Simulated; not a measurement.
# Simulated STM of Ir(110)-(1x2) missing row

Aim: Tersoff-Hamann images and vacuum spectra of Ir(110)-(1x2) missing row.

Method: plane-wave DFT, PBE-D3(BJ), built-in PAW, in the first sound run; inputs show where later runs differ.

### 1. The structure

The cell holds 9 atoms: 9 Ir. Cell: a = 7.680 Å, b = 2.715 Å, c = 22.431 Å, α = 90.0°, β = 90.0°, γ = 90.0°. Vacuum lies along c.

### 2. Relaxing the slab

The structure is relaxed first, because levels and dipoles at a surface follow the positions of the outer atoms.

input.yaml reads:

```yaml
crystal:
  lattice:
    - [7.68, 0.0, 0.0]
    - [0.0, 2.7152900398, 0.0]
    - [0.0, 0.0, 22.4305800795]
  atoms:
    - { symbol: Ir, position: [0.0, 0.0, 0.3789469541] }
    - { symbol: Ir, position: [0.5, 0.0, 0.3789469541] }
    - { symbol: Ir, position: [0.25, 0.5, 0.4394734771] }
    - { symbol: Ir, position: [0.75, 0.5, 0.4394734771] }
    - { symbol: Ir, position: [0.0, 0.0, 0.5] }
    - { symbol: Ir, position: [0.5, 0.0, 0.5] }
    - { symbol: Ir, position: [0.25, 0.5, 0.5605265229] }
    - { symbol: Ir, position: [0.75, 0.5, 0.5605265229] }
    - { symbol: Ir, position: [0.0, 0.0, 0.6210530459] }
kpoints:
  mp_grid: { grid: [4, 10, 1] }
hamiltonian:
  xc: pbe
  dispersion: d3bj
scf:
  occupations: { method: fermi_dirac, width: 0.1 }
  convergence: { dr2_threshold: 1.0e-08 }
efield:
  axis: 3
  dipole_correction: true
  ramp_position: 0.97
  ramp_width: 0.06
relax:
  f_tol: 0.015
  max_steps: 90
  constraints: [{ sites: [0, 1, 2, 3] }]
output:
  write_potential: true
  write_density: true
  volumetric_format: npy
```

Command:

```sh
> dft run input.yaml --threads 4 --pin off --max-ram 6144MiB --backend cpu --events-out ev --progress --plain --runs-dir out
```

The runs that follow: band densities for the images; A changed input. Settings of the main run: cutoff 420 eV, 8×22×1 k-mesh, Fermi-Dirac occupations, smearing width 0.05 eV, surface Ir(110)-(1x2) missing row, biases (-0.05, -0.4, -1.2, 0.05, 0.4, 1.2) V, heights (3, 5) Å.

Before running: what should come out for the empty states, sample bias +0.05 V, setpoint the mean density at 5 Å?

An odd count of 153 valence electrons without spin polarisation leaves states at the Fermi level. The bright spots lie over a point to the side of Ir or, by bias and height, over Ir in the filled states and over a site between the upper atoms or, by bias and height, over Ir in the empty states, with corrugations from 0.80 to 1.8 Å. Between 3 and 5 Å the density falls as exp(−2κz) with κ from 1.16 to 1.32 Å⁻¹, so the current drops by a factor of 10 to 14 per ångström.

| Quantity | Value |
| --- | --- |
| work function | 5.10 eV |
| filled states, sample bias -0.05 V, setpoint the mean density at 3 Å | corrugation 1.3 Å, highest 0.8 Å off the nearest upper atom (Ir) |
| filled states, sample bias -0.05 V, setpoint the mean density at 5 Å | corrugation 0.83 Å, highest 0.7 Å off the nearest upper atom (Ir) |
| filled states, sample bias -0.4 V, setpoint the mean density at 3 Å | corrugation 1.6 Å, highest over Ir |
| filled states, sample bias -0.4 V, setpoint the mean density at 5 Å | corrugation 1.1 Å, highest over Ir |
| filled states, sample bias -1.2 V, setpoint the mean density at 3 Å | corrugation 1.6 Å, highest over Ir |
| filled states, sample bias -1.2 V, setpoint the mean density at 5 Å | corrugation 1.0 Å, highest over Ir |
| empty states, sample bias +0.05 V, setpoint the mean density at 3 Å | corrugation 1.5 Å, highest 1.4 Å off the nearest upper atom (Ir) |
| empty states, sample bias +0.05 V, setpoint the mean density at 5 Å | corrugation 0.80 Å, highest 1.4 Å off the nearest upper atom (Ir) |
| empty states, sample bias +0.4 V, setpoint the mean density at 5 Å | corrugation 1.3 Å, highest over Ir |
| empty states, sample bias +1.2 V, setpoint the mean density at 3 Å | corrugation 1.8 Å, highest over Ir |
| empty states, sample bias +1.2 V, setpoint the mean density at 5 Å | corrugation 1.1 Å, highest over Ir |

Windows of 0.1 eV or less hold few states of the mesh, so their images are sensitive to sampling. The Tersoff-Hamann model takes an s-wave tip and leaves out forces between tip and sample. The in-plane cell was held at the value typed in, not relaxed. Spin-orbit coupling is left out, which matters for the bands of elements this heavy.

Wall times in the study that this comes from, which may hold more runs than are used here (PBE-D3(BJ), Ir, 9 atoms, cutoff 420 eV), all on 4 threads of Intel Xeon 6975P-C (Granite Rapids), shared host:

| run | k-mesh | wall time |
| --- | --- | --- |
| relaxation of atoms | 4×10×1 | 44 s |
| SCF and DOS | 8×22×1 | 58 s |
| SCF (altered settings) | 2×6×1 | 6.1 s |

[Logs are printed without paths, hosts, clocks, repeated set-up lines and the standing remarks that a program may print on its own settings, such as how far it seeks lower states.]

[Hosts, paths, dates, database ids (printed as entryN), source tags and the programs' standing remarks are cut or masked in the printed files.]
